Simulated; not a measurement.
# Sn (Fd-3m, 2 atoms in the cell): modes against uniaxial strain along [110]

Wanted: the shifts of the zone-centre modes of Sn (Fd-3m, 2 atoms in the cell) with strain.

Program: an electronic-structure code. Level of theory: DFT LDA, scalar-relativistic, plane waves, PAW; PAW set soft_1. Results are calculated unless marked as measured.

The database entry behind the starting cell differs from later determinations by our own check (about 0.3 % short, nanocrystals), so it need not match the best structure at ambient conditions.

## (1) The starting structure

Symmetry: Fd-3m, No. 227, cubic system. The conventional cell has a = 6.467 Å, b = 6.467 Å, c = 6.467 Å, α = 90.00°, β = 90.00°, γ = 90.00°. Sn has 4 Sn at 2.80 Å nearest.

## (2) Bringing the structure to rest

Harmonic phonons are second derivatives at a point where the forces vanish, and they are wanted at zero stress, so atoms and cell are relaxed first.

input.yaml reads:

```yaml
crystal:
  lattice:
    - [0.0, 3.2333428, 3.2333428]
    - [3.2333428, 0.0, 3.2333428]
    - [3.2333428, 3.2333428, 0.0]
  atoms:
    - { symbol: Sn, position: [0.5, 0.5, 0.5] }
    - { symbol: Sn, position: [0.75, 0.75, 0.75] }
kpoints:
  mp_grid: { grid: [12, 12, 12] }
hamiltonian:
  xc: lda
  pseudopotentials: { kind: paw, paw: { folder: soft_1 }, xc_functional: pbe }
scf:
  occupations: { method: gaussian, width: 0.1 }
output:
  forces: true
  stress: true
  eigenvalues: true
relax:
  adjacent_minimum: "off"
  f_tol: 0.005
  max_steps: 80
  cell: { stress_tol: 0.05 }
```

Launch:

```sh
$ dft run input.yaml --threads 4 --pin off --max-ram 10240MiB --backend cpu --events-out ev --progress --plain --runs-dir out
```

Numbers of over 12 decimals in the logs are rounded to 6 here.

Output:

```text
Engine: dft, aarch64-unknown-linux-gnu
Pseudopotentials: kind: paw
Pseudopotential: Sn, paw, valence charge 14, recommended cutoff 420 eV (normal), soft_1/Sn.paw
Functional definition: SPW92
  exchange = slater_x
  correlation = pw_c
Crystal: 2 atoms, lattice volume = 67.606 Å³
Basis set: ecut = 420 eV, 1363 PW (Γ)
Bands: 18, of which v1, the nominal top of the filled ones, is band 14 counted from 1 (13 counted from 0)
Symmetry: 48 space group operations
Space group: Fd-3m (ITA 227), of the structure as read, at distance tolerance 4.1e-5 Å
k-points: 72 of 1728
Non-local potential: Sn, projectors of the file, l = 0: 2, l = 1: 2, l = 2: 2, l = 3: 1
PAW form: soft (Blöchl's): semilocal exchange-correlation on the pseudo side does not see the compensation charge
PAW frozen core: Sn, regenerated for the run's functional, and the local potential with it (the file was generated under x = pbe(κ = 0.804, μ = 0.219515), c = pbe(β = 0.066725))
PAW one-centre angular grid: Sn, 590 points (default); XC on 64 Gauss nodes
Initial density: superposition of atomic densities (chi_scale 0.1, normalization cell)
Initial wavefunctions: pseudopotential atomic-orbital guess
Functional: x = slater, c = lda
SCF iter   1: F=—  HF=-11759.280407 eV  |F-HF|=—  |Δ(HF+E_count)|=         —  Δρ=2.28e-2  dr2=3.91e-1  ethr=3.10e-3  ⟨swp⟩=6.0  Hψ=6983  notcnv=0
preconditioner: auto → Kerker (q_TF=auto, 2.356 Å⁻¹)  [metal: Δε(μ)=0.044 eV  Ē_g=19.977 eV  σ=0.100 eV  W_gap=0.24  n_scr=14 (ndim 8)  ℏωp=23.9 eV  f_vac=0.003  D(μ)=0.17/eV (n_scr^D=0)]
SCF iter   2: F=—  HF=-11759.202741 eV  |F-HF|=—  |Δ(HF+E_count)|=   7.77e-2  Δρ=1.44e-2  dr2=1.84e-1  ethr=1.40e-3  ⟨swp⟩=2.0  Hψ=2134  notcnv=0
SCF iter   3: F=—  HF=-11759.151754 eV  |F-HF|=—  |Δ(HF+E_count)|=   5.10e-2  Δρ=3.13e-3  dr2=1.77e-2  ethr=6.57e-4  ⟨swp⟩=2.3  Hψ=1689  notcnv=0
SCF iter   4: F=—  HF=-11759.149217 eV  |F-HF|=—  |Δ(HF+E_count)|=   2.54e-3  Δρ=1.57e-3  dr2=3.05e-3  ethr=6.31e-5  ⟨swp⟩=2.0  Hψ=1572  notcnv=0
SCF iter   5: F=—  HF=-11759.149367 eV  |F-HF|=—  |Δ(HF+E_count)|=   1.50e-4  Δρ=2.55e-4  dr2=5.03e-5  ethr=1.09e-5  ⟨swp⟩=2.0  Hψ=1584  notcnv=0
SCF iter   6: F=—  HF=-11759.149384 eV  |F-HF|=—  |Δ(HF+E_count)|=   1.69e-5  Δρ=5.01e-5  dr2=1.38e-6  ethr=1.79e-7  ⟨swp⟩=2.0  Hψ=1600  notcnv=0
SCF iter   7: F=-11759.149386 eV  HF=-11759.149386 eV  |F-HF|=5.59e-8  |Δ(HF+E_count)|=   1.68e-6  Δρ=8.06e-6  dr2=3.03e-8  ethr=3.57e-10  ⟨swp⟩=5.7  Hψ=7257  notcnv=0
SCF 1 converged in 7 iterations: F = -11759.149386 eV  dr2 = 3.03e-8
  greatest PAW one-centre occupation: 0.992 electrons in one spin orbital (limit 2), on the Sn atom at site 1 (counted from 0), in its partial waves of l = 2
relax step   1: F+E_penalty+E_count = -11759.14938590 eV  Δ(F+E_penalty+E_count) = +0.000e0 eV  max|allowed force component| = 5.782e-19 eV/Å  Δτ_max = 0.0000 Å  P = +0.141 GPa  Ω = 67.606 Å³  (7 SCF iters, dr2 threshold 1.00e-7 eV, accepted)
Crystal: 2 atoms, lattice volume = 67.945 Å³
Initial density: handed on by an earlier stage of this run
Initial wavefunctions: those handed on with the density
iter 1 solved again at ethr=1.39e-7 eV; its pass at ethr=3.10e-3 eV (dr2=3.88e-5 eV) is discarded
SCF iter   1: F=—  HF=-11759.149436 eV  |F-HF|=—  |Δ(HF+E_count)|=         —  Δρ=1.66e-4  dr2=2.32e-5  ethr=1.39e-7  ⟨swp⟩=3.0  Hψ=7906  notcnv=0
preconditioner: auto → none  [insulator: Δε(μ)=0.115 eV  Ē_g=20.083 eV  σ=0.100 eV  W_gap=0.55  n_scr=14 (ndim 8)  ℏωp=23.8 eV  f_vac=0.084  D(μ)=0.25/eV (n_scr^D=0)  ε∞_Penn≈2.4]
SCF iter   2: F=—  HF=-11759.149431 eV  |F-HF|=—  |Δ(HF+E_count)|=   4.83e-6  Δρ=7.16e-5  dr2=3.85e-6  ethr=8.29e-8  ⟨swp⟩=1.0  Hψ=1296  notcnv=0
SCF iter   3: F=-11759.149430 eV  HF=-11759.149430 eV  |F-HF|=1.88e-8  |Δ(HF+E_count)|=   5.12e-7  Δρ=8.72e-6  dr2=4.32e-8  ethr=1.78e-10  ⟨swp⟩=5.7  Hψ=6652  notcnv=0
SCF 2 converged in 3 iterations: F = -11759.149430 eV  dr2 = 4.32e-8
relax step   2: F+E_penalty+E_count = -11759.14943039 eV  Δ(F+E_penalty+E_count) = -4.449e-5 eV  max|allowed force component| = 7.401e-17 eV/Å  Δτ_max = 0.0000 Å  P = -0.083 GPa  Ω = 67.945 Å³  energy of the carried Pulay correction = -1.559e-5 eV  (3 SCF iters, dr2 threshold 4.98e-8 eV, accepted)
Crystal: 2 atoms, lattice volume = 67.819 Å³
iter 1 solved again at ethr=2.10e-8 eV; its pass at ethr=3.10e-3 eV (dr2=5.89e-6 eV) is discarded
SCF iter   1: F=—  HF=-11759.149470 eV  |F-HF|=—  |Δ(HF+E_count)|=         —  Δρ=5.79e-5  dr2=3.01e-6  ethr=2.10e-8  ⟨swp⟩=3.0  Hψ=7888  notcnv=0
preconditioner: auto → none  [insulator: Δε(μ)=0.120 eV  Ē_g=20.089 eV  σ=0.100 eV  W_gap=0.57  n_scr=14 (ndim 8)  ℏωp=23.9 eV  f_vac=0.083  D(μ)=0.25/eV (n_scr^D=0)  ε∞_Penn≈2.4]
SCF iter   2: F=—  HF=-11759.149469 eV  |F-HF|=—  |Δ(HF+E_count)|=   6.86e-7  Δρ=2.46e-5  dr2=4.78e-7  ethr=1.08e-8  ⟨swp⟩=1.0  Hψ=1296  notcnv=0
SCF iter   3: F=-11759.149469 eV  HF=-11759.149469 eV  |F-HF|=1.33e-10  |Δ(HF+E_count)|=   8.04e-8  Δρ=2.73e-6  dr2=3.15e-9  ethr=6.16e-11  ⟨swp⟩=5.1  Hψ=6536  notcnv=0
SCF 3 converged in 3 iterations: F = -11759.149469 eV  dr2 = 3.15e-9
relax step   3: F+E_penalty+E_count = -11759.14946904 eV  Δ(F+E_penalty+E_count) = -3.865e-5 eV  max|allowed force component| = 1.850e-17 eV/Å  Δτ_max = 0.0000 Å  P = -0.000 GPa  Ω = 67.819 Å³  energy of the carried Pulay correction = -9.804e-6 eV  (3 SCF iters, dr2 threshold 1.73e-8 eV, accepted)
Initial wavefunctions: pseudopotential atomic-orbital guess (no wavefunctions were taken with the density)
iter 1 solved again at ethr=2.13e-7 eV; its pass at ethr=3.10e-3 eV (dr2=5.97e-5 eV) is discarded
SCF iter   1: F=—  HF=-11759.149478 eV  |F-HF|=—  |Δ(HF+E_count)|=         —  Δρ=2.71e-6  dr2=2.80e-9  ethr=2.13e-7  ⟨swp⟩=3.9  Hψ=11079  notcnv=0
eigensolver tolerance schedule: the retry pair's looser diagonalisation over-reported the residual by 21315.58 of it (diagonalisation noise at an unbounded share of the residual, at the tolerance the schedule requests for it); recorded, not acted on — ethr = c·dr2/N_el stays at c = 1.0e-1
SCF iter   2: F=—  HF=-11759.149477 eV  |F-HF|=—  |Δ(HF+E_count)|=   5.01e-7  Δρ=1.37e-6  dr2=6.52e-10  ethr=1.00e-11  ⟨swp⟩=3.0  Hψ=2668  notcnv=0
SCF iter   3: F=-11759.149477 eV  HF=-11759.149477 eV  |F-HF|=1.09e-11  |Δ(HF+E_count)|=  3.86e-10  Δρ=1.34e-7  dr2=1.27e-11  ethr=1.00e-12  ⟨swp⟩=5.8  Hψ=7364  notcnv=0
SCF 4 converged in 3 iterations: F = -11759.149477 eV  dr2 = 1.27e-11
relax step   4: F+E_penalty+E_count = -11759.14947724 eV  Δ(F+E_penalty+E_count) = -8.205e-6 eV  max|allowed force component| = 1.388e-17 eV/Å  Δτ_max = 0.0000 Å  P = -0.000 GPa  Ω = 67.819 Å³  stress off target by 3.85e-4 GPa  SCF on the basis re-selected at this cell (its energy is not comparable with the rows above)  (3 SCF iters)
basis re-selected at this cell: Δ(F+E_penalty+E_count) = -8.205e-6 eV, ΔP = +0.000 GPa vs the last step (what re-selecting the basis moved, of the pressure what is left beyond the Pulay correction that the steps carried, after the strain that the cell walked since its last selection, with what the two solves' SCF thresholds leave and, on support functions, any second-order correction that the steps lacked; it is no m [...]
SCF converged after 3 iterations
Free energy (F): -11759.149477 eV
Harris-Foulkes:  -11759.149477 eV  (|F-HF|=1.09e-11)
Internal energy: -11759.148248 eV  (E = F + TS)
E sigma→0 (E₀):  -11759.148863 eV
Entropy (-TS):   -0.001229 eV (-0.614 meV/atom)
Fermi energy:    7.622290 eV
--- Per-component energies (eV) ---
  E_band       = -252.383670
  E_kinetic    = 339.290412
  E_local      = -2620.407467  (includes V_loc(G=0)·N_el)
  E_nonlocal   = 299.015730
  E_hartree    = 1272.102526
  E_xc         = -250.079643
  E_vxc        = -162.400059  (∫ρ·V_xc dr)
  E_paw        = -8451.357613  (= ΣΔE_a)
  E_vpaw       = -652.087654  (= ΣTr[D̂ρ^β])
  E_aug_tail   = 0.000541  (compensation charges beyond the density's cutoff)
  E_ewald      = -2348.562517
  E_core_change = 0.849782  (= ΣΔE_core)
  E_smearing   = -0.001229  (= −TS)
  E_closure    = 0.000000  (closes the sum)
  Σ components = -11759.149477   (vs F -11759.149477, Δ=0.00e0)
--- Forces (eV/Å), atoms counted from 1 ---
  atom   1  Sn    -0.00000000     0.00000000     0.00000000
  atom   2  Sn    -0.00000000    -0.00000000     0.00000000
  max |Σ_I F_I| component: 6.48e-17 eV/Å
--- Stress (GPa, compression-positive) ---
       -0.000385      -0.000000      -0.000000
       -0.000000      -0.000385       0.000000
       -0.000000      -0.000000      -0.000385
  P = ⅓ Tr σ = -0.0004 GPa (-0.004 kbar)
--- Band table (eV; the first three rows and the last of 72) ---
  k-point 0: bands = [... 10 lower, -3.0722, 6.8404, 7.7319, 7.7319, 7.7319, 9.7968, 9.7968, 9.7968]
  k-point 1: bands = [... 10 lower, -3.0044, 6.0031, 7.5887, 7.5887, 8.1052, 9.9793, 9.9793, 10.0793]
  k-point 2: bands = [... 10 lower, -2.8040, 4.7554, 7.2839, 7.2839, 8.1160, 10.3648, 10.3648, 10.9468]
  k-point 71: bands = [... 10 lower, 0.0963, 0.0963, 4.5685, 4.5685, 11.0242, 11.0242, 11.6458, 11.6458]
--- Relaxed structure (3 steps of the walk, 3 accepted, 1 SCFs on fresh bases) ---
  F+E_penalty+E_count = -11759.14947724 eV   max|allowed force component| = 1.388e-17 eV/Å   (the final SCF, on the basis selected at the relaxed cell)
  cell:  # Å, volume = 67.8187 Å³
    - [0, 3.236730, 3.236730]
    - [3.236730, 0, 3.236730]
    - [3.236730, 3.236730, 0]
  atoms:
    - { symbol: Sn, position: [0.5, 0.5, 0.5] }
    - { symbol: Sn, position: [0.75, 0.75, 0.75] }
```

Wall time 3.8 s (4 threads of Arm Neoverse V2, shared host); peak memory 0.38 GiB; 14 s of CPU time.

Relaxation path:

```csv
step,energy less that of the first step (eV),largest force component (eV/Å),pressure (GPa),volume (Å³)
1,0.0000,0.0000,0.14,67.61
2,0.0000,0.0000,-0.08,67.94
3,-0.0001,0.0000,0.00,67.82
4*,-0.0001,0.0000,0.00,67.82
```

Relaxation steps marked * repeat the geometry before them on a plane-wave basis chosen anew for their cell, so energy and pressure can jump there.

Forces are held to the 48 operations that the run works with; a distortion that breaks them can't arise in this run.

```csv
"conventional cell, symmetrised",before,after,change
a (Å),6.467,6.473,+0.1 %
b (Å),6.467,6.473,+0.1 %
c (Å),6.467,6.473,+0.1 %
volume (Å³/atom),33.80,33.91,+0.3 %
```

Final coordinates:

```xyz
2
Lattice="0.0000 3.2367 3.2367 3.2367 0.0000 3.2367 3.2367 3.2367 0.0000" Properties=species:S:1:pos:R:3 pbc="T T T"
Sn    3.2367    3.2367    3.2367
Sn    4.8551    4.8551    4.8551
```

Numbers from this step:

```
pressure          : -3.85e-4 GPa
volume per atom   : 33.91 Å³
gap on the k-mesh : 0 eV
```

In this step the volume went from 33.80 to 33.91 Å³/atom.

## (3) Tight relaxation

At this level the gap closes at Γ, and partly filled states there would soften the modes. So, after a tight relaxation on a Γ-centred mesh that is not shown, the volume is relaxed again on 12×12×12 points shifted off Γ, the mesh of all runs that follow.

input.yaml, the sections that differ from step 2:

```yaml
crystal:
  lattice:
    - [0.0, 3.2367297836, 3.2367297836]
    - [3.2367297836, 0.0, 3.2367297836]
    - [3.2367297836, 3.2367297836, 0.0]
  atoms:
    - { symbol: Sn, position: [0.5, 0.5, 0.5] }
    - { symbol: Sn, position: [0.75, 0.75, 0.75] }
kpoints:
  mp_grid: { grid: [12, 12, 12], shift: [0.5, 0.5, 0.5] }
scf:
  occupations: { method: gaussian, width: 0.015 }
relax:
  adjacent_minimum: "off"
  f_tol: 0.001
  max_steps: 60
  cell: { stress_tol: 0.01, fix: [shape] }
# hamiltonian, output: as in step 2
```

Output:

```text
[...]
k-point 181: bands = [... 10 lower, -1.3801, 1.2771, 5.8505, 6.4350, 8.2018, 10.7666, 11.0852, 13.4919]
--- Relaxed structure (3 steps of the walk, 2 accepted, 1 SCFs on fresh bases) ---
[...]
cell:  # Å, volume = 67.7767 Å³
    - [0, 3.236062, 3.236062]
    - [3.236062, 0, 3.236062]
    - [3.236062, 3.236062, 0]
  atoms:
    - { symbol: Sn, position: [0.499941, 0.499941, 0.499941] }
    - { symbol: Sn, position: [0.750059, 0.750059, 0.750059] }
[key lines of the parts left out:]
SCF converged after 4 iterations
Free energy (F): -11759.149822 eV
Fermi energy:    7.669460 eV
P = ⅓ Tr σ = -0.0017 GPa (-0.017 kbar)
```

The job ended after 9.9 s (4 threads; peak memory 0.48 GiB).

Little changed from the start: no atom moved by 0.005 Å and no cell edge by 0.1 %.

Numbers from this step:

| Quantity | Value |
| --- | --- |
| pressure | -0.001704 GPa |
| volume per atom | 33.89 Å³ |

The largest force component left is 0.13 meV/Å and the pressure is -0.002 GPa, within the tolerances set. The cell now holds 33.89 Å³/atom.

## (4) Modes at rest

Phonons follow from the second derivative of the energy, found here by linear response.

The modes at rest are the reference of the series.

input.yaml, the sections that differ from step 3:

```yaml
crystal:
  lattice:
    - [0.0, 3.2360620916, 3.2360620916]
    - [3.2360620916, 0.0, 3.2360620916]
    - [3.2360620916, 3.2360620916, 0.0]
  atoms:
    - { symbol: Sn, position: [0.4999410867, 0.4999410867, 0.4999410867] }
    - { symbol: Sn, position: [0.7500589133, 0.7500589133, 0.7500589133] }
output:
  eigenvalues: true
phonons:
  method: dfpt
# kpoints, hamiltonian, scf: as in step 3
# relax: removed
```

Output:

```text
[...]
Crystal: 2 atoms, lattice volume = 67.777 Å³
Basis set: ecut = 420 eV, 1363 PW (Γ), exchange–correlation on 64×64×64 points (8 copies of the dense FFT grid, shifted against one another)
Bands: 18, of which v1, the nominal top of the filled ones, is band 14 counted from 1 (13 counted from 0)
Symmetry: 12 space group operations
k-points: 468 of 1728 (irreducible under 2 space group operations, time reversal used)
[...]
SCF iter   1: F=—  HF=-11759.280580 eV  |F-HF|=—  |Δ(HF+E_count)|=         —  Δρ=2.27e-2  dr2=3.90e-1  ethr=3.10e-3  ⟨swp⟩=6.0  Hψ=45824  notcnv=0
[...]
SCF iter   9: F=-11759.149822 eV  HF=-11759.149822 eV  |F-HF|=3.64e-12  |Δ(HF+E_count)|=  1.82e-11  Δρ=8.16e-8  dr2=2.64e-12  ethr=1.00e-12  ⟨swp⟩=6.9  Hψ=39343  notcnv=0
SCF 1 converged in 9 iterations: F = -11759.149822 eV  dr2 = 2.64e-12
[...]
DFPT response loops at Γ: preconditioner auto → Kerker (q_TF=auto, 2.355 Å⁻¹) (partly filled bands, converged f_vac=0.083); β = 1.00, the filter's whole step (`scf.mixing.beta` (0.50) is not read by the response loops under this deck's `scf.mixing.preconditioner`; to damp them name `kerker` or `kerker_dos`, under which they read `scf.mixing.beta`, and type it under 1.00, their step now; both keys bind the ground state too); Broyden in place of MSR1
SCF converged after 9 iterations
Free energy (F): -11759.149822 eV
[...]
Internal energy: -11759.149822 eV  (E = F + TS)
E sigma→0 (E₀):  -11759.149822 eV
Entropy (-TS):   -0.000001 eV (-0.000 meV/atom)
Fermi energy:    7.669460 eV
[...]
--- Band table (eV; the first three rows and the last of 468) ---
  k-point 0: bands = [... 10 lower, -3.0507, 6.5671, 7.6998, 7.6998, 7.9166, 9.8562, 9.8562, 9.8668]
  k-point 1: bands = [... 10 lower, -2.9605, 5.7241, 7.3015, 7.6298, 8.3016, 9.9531, 10.0111, 10.4216]
  k-point 2: bands = [... 10 lower, -2.7386, 4.5221, 6.9179, 7.3519, 8.2880, 10.2997, 10.4945, 11.2489]
  k-point 467: bands = [... 10 lower, -1.4243, 1.2772, 6.3043, 6.4871, 7.7814, 10.8267, 10.9548, 13.2747]
--- Phonons (Γ-DFPT): 1 representative perturbation + reference, on 468 of 1728 k-points (Σ response iterations 3) ---
  k mesh reduced under 2 symmetry operations, with k and −k counted as one. Each operation leaves every solved perturbation unchanged. A smaller set is not used because it would not reduce the number of displacements times k-points to solve
  ASR residual: 1.673e-6 → 0.000e0 eV/Å²; symmetrization residual: 3.348e-12 eV/Å²
  ASR residual per site (eV/Å²): 1.67e-6 1.67e-6
  Γ frequencies (cm⁻¹): 0.00 0.00 0.00 192.06 192.06 192.18
  non-analytic LO–TO correction: not included (Born effective charges unavailable; polar crystals: no LO–TO splitting at Γ)
```

It took 20 s on 4 threads; peak memory 1.7 GiB; 76 s of CPU time.

In the SCF lines HF is the Harris–Foulkes energy and dr2 the Hartree energy of the density residual, in eV; the loop may stop once dr2 is under the threshold and the program's other checks hold. Hψ counts applications of the Hamiltonian.

This step gave:

| Item | Value |
| --- | --- |
| sum-rule residual before enforcement | 1.67e-6 eV/Å² |
| highest optical mode at the zone centre (no LO-TO term) | 192.2 cm⁻¹ |
| lowest optical zone-centre mode | 192.1 cm⁻¹ |

Patterns of degenerate modes are one choice out of their space. Modes at Γ:

```csv
mode,frequency (cm⁻¹)
1,0.0
2,0.0
3,0.0
4,192.1
5,192.1
6,192.2
```

Displacements in mode 4 (192.1 cm⁻¹), the largest set to 1:
```
Sn1  0.20 -1.00  0.80
Sn2 -0.20  1.00 -0.80
```

Displacements in mode 6 (192.2 cm⁻¹), the largest set to 1:
```
Sn1 -1.00 -1.00 -1.00
Sn2  1.00  1.00  1.00
```

Before it was imposed, the acoustic sum rule was missed by 1.7e-6 eV/Å². Small misses are needed for a sound result but don't prove that mesh and cutoff are converged. The lowest optical mode is real, 192 cm⁻¹.

## (5) Relaxation of a member: uniaxial strain of +4 % along [110]

The cell takes a uniaxial strain of +4 % along [110]. The strained length and the angles are held, while the rest of the cell and the atoms relax.

input.yaml, the sections that differ from step 4:

```yaml
crystal:
  lattice:
    - [0.0682834762, 3.2972210992, 3.1905775009]
    - [3.2972210992, 0.0682834762, 3.1905775009]
    - [3.3655045753, 3.3655045753, 0.0]
  atoms:
    - { symbol: Sn, position: [0.5028245442, 0.5028245442, 0.4972757556] }
    - { symbol: Sn, position: [0.7471754558, 0.7471754558, 0.7527242444] }
  conventional_axes: [[0, 0, 1], [1, -1, 0], [1, 1, -1]]
output:
  forces: true
  stress: true
  eigenvalues: true
relax:
  adjacent_minimum: "off"
  f_tol: 0.001
  max_steps: 60
  cell: { stress_tol: 0.01, fix: [a, angles] }
# kpoints, hamiltonian, scf: as in step 4
# phonons: removed
```

Output:

```text
[...]
Crystal: 2 atoms, lattice volume = 69.344 Å³
Basis set: ecut = 420 eV, 1359 PW (Γ)
Bands: 18, of which v1, the nominal top of the filled ones, is band 14 counted from 1 (13 counted from 0)
Symmetry: 4 space group operations
[...]
k-points: 468 of 1728
[...]
--- Relaxed structure (5 steps of the walk, 4 accepted, 1 SCFs on fresh bases) ---
[...]
cell:  # Å, volume = 68.9404 Å³
    - [0.068146, 3.297358, 3.171734]
    - [3.297358, 0.068146, 3.171734]
    - [3.3655045753, 3.3655045753, -3.1148271659050497e-13]
  atoms:
    - { symbol: Sn, position: [0.503749, 0.503749, 0.496291] }
    - { symbol: Sn, position: [0.746251, 0.746251, 0.753709] }
[key lines of the parts left out:]
SCF converged after 4 iterations
Free energy (F): -11759.129842 eV
Fermi energy:    7.429411 eV
P = ⅓ Tr σ = -0.7275 GPa (-7.275 kbar)
```

It took 39 s on 4 threads; peak memory 0.74 GiB; 2.6 min of CPU time.

Relaxation path:

```csv
step,energy less that of the first step (eV),largest force component (eV/Å),pressure (GPa),volume (Å³)
1,0.0000,0.0762,-0.95,69.34
2,0.0002,0.1177,-0.66,68.79
3,-0.0007,0.0066,-0.82,69.11
4,-0.0008,0.0029,-0.74,68.96
5,-0.0009,0.0004,-0.73,68.94
6*,-0.0008,0.0004,-0.73,68.94
```

Relaxation steps marked * repeat the geometry before them on a plane-wave basis chosen anew for their cell, so energy and pressure can jump there. Relaxation step 2 was tried and not accepted.

Forces are held to the 4 operations that the run works with; a distortion that breaks them can't arise in this run.

```csv
cell as run,before,after,change
a (Å),4.589,4.576,-0.3 %
b (Å),4.589,4.576,-0.3 %
c (Å),4.760,4.760,-0.0 %
α (°),58.76,58.66,-0.2 %
β (°),58.76,58.66,-0.2 %
γ (°),59.68,59.87,+0.3 %
volume (Å³/atom),34.67,34.47,-0.6 %
```

The relaxed structure:

```cif
data_structure
_symmetry_space_group_name_H-M 'P 1'
_symmetry_Int_Tables_number 1
_cell_length_a 4.5757
_cell_length_b 4.5757
_cell_length_c 4.7595
_cell_angle_alpha 58.662
_cell_angle_beta 58.662
_cell_angle_gamma 59.871
_cell_volume 68.94
loop_
_atom_site_label
_atom_site_type_symbol
_atom_site_fract_x
_atom_site_fract_y
_atom_site_fract_z
_atom_site_occupancy
Sn1 Sn 0.50375 0.50375 0.49629 1
Sn2 Sn 0.74625 0.74625 0.75371 1
```

Numbers from this step:

| Item | Value |
| --- | --- |
| pressure | -0.7275 GPa |
| volume per atom | 34.47 Å³ |

The largest force component left is 0.42 meV/Å.

(Part 1 of 2 ends here.)

[Logs are printed without paths, hosts, clocks, repeated set-up lines and the standing remarks that a program may print on its own settings, such as how far it seeks lower states.]

[Hosts, paths, dates, database ids (printed as entryN), source tags and the programs' standing remarks are cut or masked in the printed files.]
